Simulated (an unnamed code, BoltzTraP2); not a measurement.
# Strain and the band edges of KLiF2 (invented, started as alpha-NaFeO2)

Aim: how do the band edges of KLiF2 (invented, started as alpha-NaFeO2) move and split under small strains? The cell was relaxed beforehand at this level; its volume lies 13.8 % under that of the starting entry.

Calculated with the unnamed code; DFT LDA, scalar-relativistic, plane waves, PAW.

## 1. The starting structure

It takes space group R-3m (No. 166, trigonal). The conventional cell has a = 3.166 Å, b = 3.166 Å, c = 16.488 Å, α = 90.00°, β = 90.00°, γ = 120.00°. Li has 6 F at 2.11 Å nearest. K has 6 F at 2.49 Å nearest. F has 3 Li at 2.11 Å and 3 K at 2.49 Å nearest. Farther neighbours and most contacts between anions are not listed.

## 2. Tight relaxation

The runs that follow take small differences, which need a base closer to rest than an ordinary relaxation gives.

File input.yaml:

```yaml
crystal:
  lattice:
    - [1.5828899521, 0.9138819399, 5.496078147]
    - [-1.5828899521, 0.9138819399, 5.496078147]
    - [0.0, -1.8277638799, 5.496078147]
  atoms:
    - { symbol: Li, position: [1.0, 0.0, 0.0] }
    - { symbol: K, position: [0.5, 0.5, 0.5] }
    - { symbol: F, position: [0.2692888395, 0.2692888395, 0.2692888395] }
    - { symbol: F, position: [0.7307111605, 0.7307111605, 0.7307111605] }
kpoints:
  mp_grid: { grid: [9, 9, 9] }
hamiltonian:
  xc: lda
scf:
  occupations: { method: fixed }
output:
  forces: true
  stress: true
  eigenvalues: true
relax:
  adjacent_minimum: "off"
  f_tol: 0.001
  max_steps: 60
  cell: { stress_tol: 0.01 }
```

Launch:

```console
> dft run input.yaml --threads 2 --pin off --max-ram 5120MiB --backend cpu --events-out ev --progress --plain --runs-dir out
```

Numbers of over 12 decimals in the logs are rounded to 6 here.

Output:

```text
[...]
cell:  # Å, volume = 47.6708 Å³
    - [1.582324, 0.913555, 5.496310]
    - [-1.582324, 0.913555, 5.496310]
    - [0, -1.827111, 5.496310]
  atoms:
    - { symbol: Li, position: [1.0, 0.0, 0.0] }
    - { symbol: K, position: [0.500000, 0.500000, 0.500000] }
    - { symbol: F, position: [0.269321, 0.269321, 0.269321] }
    - { symbol: F, position: [0.730679, 0.730679, 0.730679] }
[key lines of the parts left out:]
SCF converged after 6 iterations
Free energy (F): -3290.901663 eV
Fermi energy:    2.294816 eV
P = ⅓ Tr σ = -0.0037 GPa (-0.037 kbar)
```

Wall time 6.4 s (2 threads of Arm Neoverse V2, shared host); peak memory 0.35 GiB.

Little changed from the start: no atom moved by 0.005 Å and no cell edge by 0.1 %.

Numbers from this step:

| Quantity | Value |
| --- | --- |
| free energy | -3290.9017 eV |
| pressure | -0.003725 GPa |
| energy per atom | -822.7254 eV |
| volume per atom | 11.92 Å³ |
| VBM k | 0, 0, 0 |
| CBM k | 0, 0, 0 |
| gap on the ground-state mesh | 6.792 eV |
| direct gap on the ground-state mesh | 6.792 eV |

## 3. Effective masses

Central differences along 13 directions give the curvature at each extremum. Two step lengths are used, which the caption names.

File input.yaml:

```yaml
crystal:
  lattice:
    - [1.5823243149, 0.9135553691, 5.4963102536]
    - [-1.5823243149, 0.9135553691, 5.4963102536]
    - [0.0, -1.8271107383, 5.4963102535]
  atoms:
    - { symbol: Li, position: [1.0, 0.0, 0.0] }
    - { symbol: K, position: [0.5, 0.5, 0.5] }
    - { symbol: F, position: [0.2693214079, 0.2693214079, 0.2693214079] }
    - { symbol: F, position: [0.7306785921, 0.7306785921, 0.7306785921] }
kpoints:
  mp_grid: { grid: [9, 9, 9] }
hamiltonian:
  xc: lda
scf:
  occupations: { method: gaussian, width: 0.01 }
  n_extra_bands: 10
output:
  eigenvalues: true
  eigenstates:
    kpoints:
      - [0.0, 0.0, 0.0]
      - [0.002014678, -0.002014678, 0.0]
      - [0.001163175, 0.001163175, -0.00232635]
      - [0.00699812, 0.00699812, 0.00699812]
      - [0.002247081, -0.000602104, -0.001644978]
      - [0.000602104, -0.002247081, 0.001644978]
      - [0.00637301, 0.003523825, 0.004948418]
      - [-0.003523825, -0.00637301, -0.004948418]
      [... 204 more points cut here ...]
checkpoint:
  read: start.run
  write: ck
  compress: false
  write_wavefunctions: false
  write_every: 100000
```

Output:

```text
[...]
Crystal: 4 atoms, lattice volume = 47.671 Å³
Basis set: ecut = 420 eV, 919 PW (Γ), FFT grids on a1−a3, a2−a3, a3
Bands: 23, of which v1, the nominal top of the filled ones, is band 13 counted from 1 (12 counted from 0)
Symmetry: 12 space group operations
[...]
k-points: 85 of 729
[...]
--- Band table (eV; the first three rows and the last of 85) ---
  k-point 0: bands = [... 9 lower, 1.7462, 2.0952, 2.0952, 2.2948, 9.0865, 11.4611, 12.4932, 13.5520, ... 6 higher]
  k-point 1: bands = [... 9 lower, 1.6816, 1.9207, 2.0965, 2.2199, 9.5167, 11.6919, 12.2414, 13.6537, ... 6 higher]
  k-point 2: bands = [... 9 lower, 1.5290, 1.5357, 2.0764, 2.0927, 10.4709, 11.5145, 12.5896, 13.9065, ... 6 higher]
  k-point 84: bands = [... 9 lower, 1.8196, 1.9320, 1.9564, 1.9923, 10.0550, 11.7795, 11.9476, 13.1787, ... 6 higher]
[key lines of the parts left out:]
SCF converged after 3 iterations
Free energy (F): -3290.901663 eV
Fermi energy:    5.690663 eV
```

Elapsed: 4.6 s, on 2 threads; peak memory 0.35 GiB; 8.9 s of CPU time.

Numbers from this step:

* gap: 6.792 eV
* least direct gap at the extrema: 6.792 eV

Principal masses from central differences at 0.008 and 0.03 1/Å; none where several bands meet, where no mass tensor could be fitted or where the gap at the point is too small for a parabola. Band extrema:

```csv
band,point,k1,k2,k3,valleys in the zone,degeneracy,E - E_VBM (eV),direct gap there (eV),m1 (m_e),m2 (m_e),m3 (m_e),DOS mass of one valley (m_e),conductivity mass (m_e),non-parabolicity (1/eV)
conduction,Γ,0,0,0,1,1,6.792,6.792,0.55,0.553,0.862,0.64,0.627,-
conduction,F,0,-0.5,-0.5,3,1,7.681,8.132,0.517,1.11,13.6,1.98,1.03,-
valence,Γ,0,0,0,1,1,0,6.792,0.694,4.33,4.56,2.39,1.59,-
valence,"(0.24,0.38,0.64)",0.2435,0.3806,-0.3618,12,1,-0.0996,8.722,1.25,4.21,9.71,3.71,2.63,-
```

The refined gap is 6.792 eV, within a few meV of the value on the ground-state mesh.

## 4. Strained cell: uniform, +0.5 %

Uniform scaling of the cell gives the volume potentials and the stiffness against it.

The cell differs from the one that the last finished run ended in (a 5.792 → 5.821 Å, b 5.792 → 5.821 Å, c 5.792 → 5.821 Å).

File input.yaml:

```yaml
crystal:
  lattice:
    - [1.5902359364, 0.918123146, 5.5237918048]
    - [-1.5902359364, 0.918123146, 5.5237918048]
    - [0.0, -1.836246292, 5.5237918048]
  atoms:
    - { symbol: Li, position: [1.0, 0.0, 0.0] }
    - { symbol: K, position: [0.5, 0.5, 0.5] }
    - { symbol: F, position: [0.2693214079, 0.2693214079, 0.2693214079] }
    - { symbol: F, position: [0.7306785921, 0.7306785921, 0.7306785921] }
kpoints:
  mp_grid: { grid: [6, 6, 6] }
hamiltonian:
  xc: lda
scf:
  occupations: { method: gaussian, width: 0.01 }
  n_extra_bands: 7
output:
  forces: true
  stress: true
  eigenvalues: true
  eigenstates: { kpoints: [[0.0, 0.0, 0.0], [0.0, 0.0, 0.0]] }
  write_potential: true
  volumetric_format: npy
relax:
  adjacent_minimum: "off"
  f_tol: 0.002
  max_steps: 30
```

Output:

```text
[...]
--- Relaxed structure (3 steps of the walk, 3 accepted, 0 SCFs on fresh bases) ---
  F+E_penalty+E_count = -3290.89976952 eV   max|allowed force component| = 4.810e-5 eV/Å
  atoms:
    - { symbol: Li, position: [1.0, 5.551115123125783e-17, 0.0] }
    - { symbol: K, position: [0.500000, 0.500000, 0.500000] }
    - { symbol: F, position: [0.269054, 0.269054, 0.269054] }
    - { symbol: F, position: [0.730946, 0.730946, 0.730946] }
[key lines of the parts left out:]
SCF converged after 4 iterations
Free energy (F): -3290.899770 eV
Fermi energy:    5.508006 eV
P = ⅓ Tr σ = -0.8062 GPa (-8.062 kbar)
```

It took 2.6 s on 2 threads; peak memory 0.31 GiB.

Hardly anything moved in the relaxation; the energy changed by under 0.2 meV an atom.

From the run's Fermi level; bands 1 to 13 are filled. Levels at the listed points:

| k1 | k2 | k3 | band 11 (eV) | band 12 (eV) | band 13 (eV) | band 14 (eV) | band 15 (eV) | band 16 (eV) |
| --- | --- | --- | --- | --- | --- | --- | --- | --- |
| 0 | 0 | 0 | -3.549 | -3.549 | -3.363 | 3.363 | 5.771 | 6.766 |
| 0 | 0 | 0 | -3.549 | -3.549 | -3.363 | 3.363 | 5.771 | 6.766 |

The pressure is -0.81 GPa.

## 5. Strained cell: uniform, -0.5 %

The same strain reversed: the difference of the two runs gives the linear term.

The cell differs from the one that the last finished run ended in (a 5.821 → 5.763 Å, b 5.821 → 5.763 Å, c 5.821 → 5.763 Å).

Edit input.yaml of step 4 so:

```diff
@@ -2,5 +2,5 @@
   lattice:
-    - [1.5902359364, 0.918123146, 5.5237918048]
-    - [-1.5902359364, 0.918123146, 5.5237918048]
-    - [0.0, -1.836246292, 5.5237918048]
+    - [1.5744126933, 0.9089875923, 5.4688287023]
+    - [-1.5744126933, 0.9089875923, 5.4688287023]
+    - [0.0, -1.8179751846, 5.4688287023]
   atoms:
```

Output:

```text
[...]
Crystal: 4 atoms, lattice volume = 46.959 Å³
Basis set: ecut = 420 eV, 895 PW (Γ), FFT grids on a1−a2, a2, −a2+a3
Bands: 20, of which v1, the nominal top of the filled ones, is band 13 counted from 1 (12 counted from 0)
Symmetry: 12 space group operations
[...]
k-points: 32 of 216
[...]
--- Relaxed structure (3 steps of the walk, 3 accepted, 0 SCFs on fresh bases) ---
  F+E_penalty+E_count = -3290.89985470 eV   max|allowed force component| = 7.172e-5 eV/Å
  atoms:
    - { symbol: Li, position: [1.0, 5.551115123125783e-17, 0.0] }
    - { symbol: K, position: [0.500000, 0.500000, 0.500000] }
    - { symbol: F, position: [0.269586, 0.269586, 0.269586] }
    - { symbol: F, position: [0.730414, 0.730414, 0.730414] }
[key lines of the parts left out:]
SCF converged after 4 iterations
Free energy (F): -3290.899855 eV
Fermi energy:    5.877107 eV
P = ⅓ Tr σ = 0.8626 GPa (8.626 kbar)
```

The job ended after 2.5 s (2 threads; peak memory 0.31 GiB).

Hardly anything moved in the relaxation; the energy changed by under 0.2 meV an atom.

From the run's Fermi level; bands 1 to 13 are filled. Levels at the listed points:

```
k1  k2  k3  band 11 (eV)  band 12 (eV)  band 13 (eV)  band 14 (eV)  band 15 (eV)  band 16 (eV)
 0   0   0        -3.644        -3.644         -3.43          3.43         5.771         6.839
 0   0   0        -3.644        -3.644         -3.43          3.43         5.771         6.839
```

The pressure is 0.86 GPa.

## 6. Strained cell: along x, +0.5 %

A stretch along x gives the potentials and stresses for that axis.

Edit input.yaml of step 5 so:

```diff
@@ -2,5 +2,5 @@
   lattice:
-    - [1.5744126933, 0.9089875923, 5.4688287023]
-    - [-1.5744126933, 0.9089875923, 5.4688287023]
-    - [0.0, -1.8179751846, 5.4688287023]
+    - [1.5902359364, 0.9135553691, 5.4963102536]
+    - [-1.5902359364, 0.9135553691, 5.4963102536]
+    - [0.0, -1.8271107383, 5.4963102535]
   atoms:
```

Output:

```text
[...]
Crystal: 4 atoms, lattice volume = 47.909 Å³
Basis set: ecut = 420 eV, 935 PW (Γ), FFT grids on a1−a2, a2, −a2+a3
Bands: 20, of which v1, the nominal top of the filled ones, is band 13 counted from 1 (12 counted from 0)
Symmetry: 4 space group operations
[...]
k-points: 68 of 216
[...]
--- Relaxed structure (3 steps of the walk, 3 accepted, 0 SCFs on fresh bases) ---
  F+E_penalty+E_count = -3290.90133341 eV   max|allowed force component| = 8.497e-4 eV/Å
  atoms:
    - { symbol: Li, position: [1.0, 1.1102230246251565e-16, 0.0] }
    - { symbol: K, position: [0.500000, 0.500000, 0.500000] }
    - { symbol: F, position: [0.268226, 0.268226, 0.271287] }
    - { symbol: F, position: [0.731774, 0.731774, 0.728713] }
[key lines of the parts left out:]
SCF converged after 5 iterations
Free energy (F): -3290.901333 eV
Fermi energy:    5.632132 eV
P = ⅓ Tr σ = -0.2485 GPa (-2.485 kbar)
```

Wall time 5 s (2 threads); peak memory 0.34 GiB.

Relaxation path:

```
step  energy less that of the first step (eV)  largest force component (eV/Å)
   1                                   0.0000                          0.0148
   2                                  -0.0001                          0.0107
   3                                  -0.0001                          0.0008
```

Forces are held to the 4 operations that the run works with; a distortion that breaks them can't arise in this run.

The relaxed structure:

```xyz
4
Lattice="1.5902 0.9136 5.4963 -1.5902 0.9136 5.4963 0.0000 -1.8271 5.4963" Properties=species:S:1:pos:R:3 pbc="T T T"
Li    1.5902    0.9136    5.4963
K     0.0000    0.0000    8.2445
F     0.0000   -0.0056    4.4396
F     0.0000    0.0056   12.0493
```

From the run's Fermi level; bands 1 to 13 are filled. Levels at the listed points:

```csv
k1,k2,k3,band 11 (eV),band 12 (eV),band 13 (eV),band 14 (eV),band 15 (eV),band 16 (eV)
0,0,0,-3.589,-3.585,-3.386,3.386,5.777,6.786
0,0,0,-3.589,-3.585,-3.386,3.386,5.777,6.786
```

## 7. Strained cell: along x, -0.5 %

The opposite sign, so that central differences cancel the even orders.

Edit input.yaml of step 6 so:

```diff
@@ -2,4 +2,4 @@
   lattice:
-    - [1.5902359364, 0.9135553691, 5.4963102536]
-    - [-1.5902359364, 0.9135553691, 5.4963102536]
+    - [1.5744126933, 0.9135553691, 5.4963102536]
+    - [-1.5744126933, 0.9135553691, 5.4963102536]
     - [0.0, -1.8271107383, 5.4963102535]
```

Output:

```text
[...]
Crystal: 4 atoms, lattice volume = 47.432 Å³
Basis set: ecut = 420 eV, 907 PW (Γ), FFT grids on a1−a2, a2, −a2+a3
Bands: 20, of which v1, the nominal top of the filled ones, is band 13 counted from 1 (12 counted from 0)
Symmetry: 4 space group operations
[...]
k-points: 68 of 216
[...]
--- Relaxed structure (3 steps of the walk, 3 accepted, 0 SCFs on fresh bases) ---
  F+E_penalty+E_count = -3290.90139415 eV   max|allowed force component| = 8.223e-4 eV/Å
  atoms:
    - { symbol: Li, position: [1.0, 5.551115123125783e-17, 0.0] }
    - { symbol: K, position: [0.5, 0.5, 0.500000] }
    - { symbol: F, position: [0.270394, 0.270394, 0.267390] }
    - { symbol: F, position: [0.729606, 0.729606, 0.732610] }
[key lines of the parts left out:]
SCF converged after 5 iterations
Free energy (F): -3290.901394 eV
Fermi energy:    5.749693 eV
P = ⅓ Tr σ = 0.2506 GPa (2.506 kbar)
```

Run time: 4.8 s. Hardware: 2 threads; peak memory 0.34 GiB.

The steps of the relaxation:

```csv
step,energy less that of the first step (eV),largest force component (eV/Å)
1,0.0000,0.0149
2,-0.0001,0.0108
3,-0.0001,0.0008
```

The run keeps the 4 symmetry operations that it works with, so distortions that break them were not tested.

The relaxed structure:

```
Li K F
1.0
     1.57441    0.91356    5.49631
    -1.57441    0.91356    5.49631
     0.00000   -1.82711    5.49631
Li K F
1 1 2
Direct
  0.00000 0.00000 0.00000
  0.50000 0.50000 0.50000
  0.27039 0.27039 0.26739
  0.72961 0.72961 0.73261
```

From the run's Fermi level; bands 1 to 13 are filled. Levels at the listed points:

```csv
k1,k2,k3,band 11 (eV),band 12 (eV),band 13 (eV),band 14 (eV),band 15 (eV),band 16 (eV)
0,0,0,-3.607,-3.603,-3.406,3.406,5.764,6.82
0,0,0,-3.607,-3.603,-3.406,3.406,5.764,6.82
```

From the first step to the last the energy fell by 0.000 eV, and the largest move was 0.006 Å (F3 and 1 other atom alike).

(Continued in part 2 of 2.)

[Launcher and loader lines and one remark on files are left out of these logs.]

[Logs are printed without paths, hosts, clocks, repeated set-up lines and the standing remarks that a program may print on its own settings, such as how far it seeks lower states.]

[Hosts, paths, dates, database ids (printed as entryN), source tags and the programs' standing remarks are cut or masked in the printed files.]
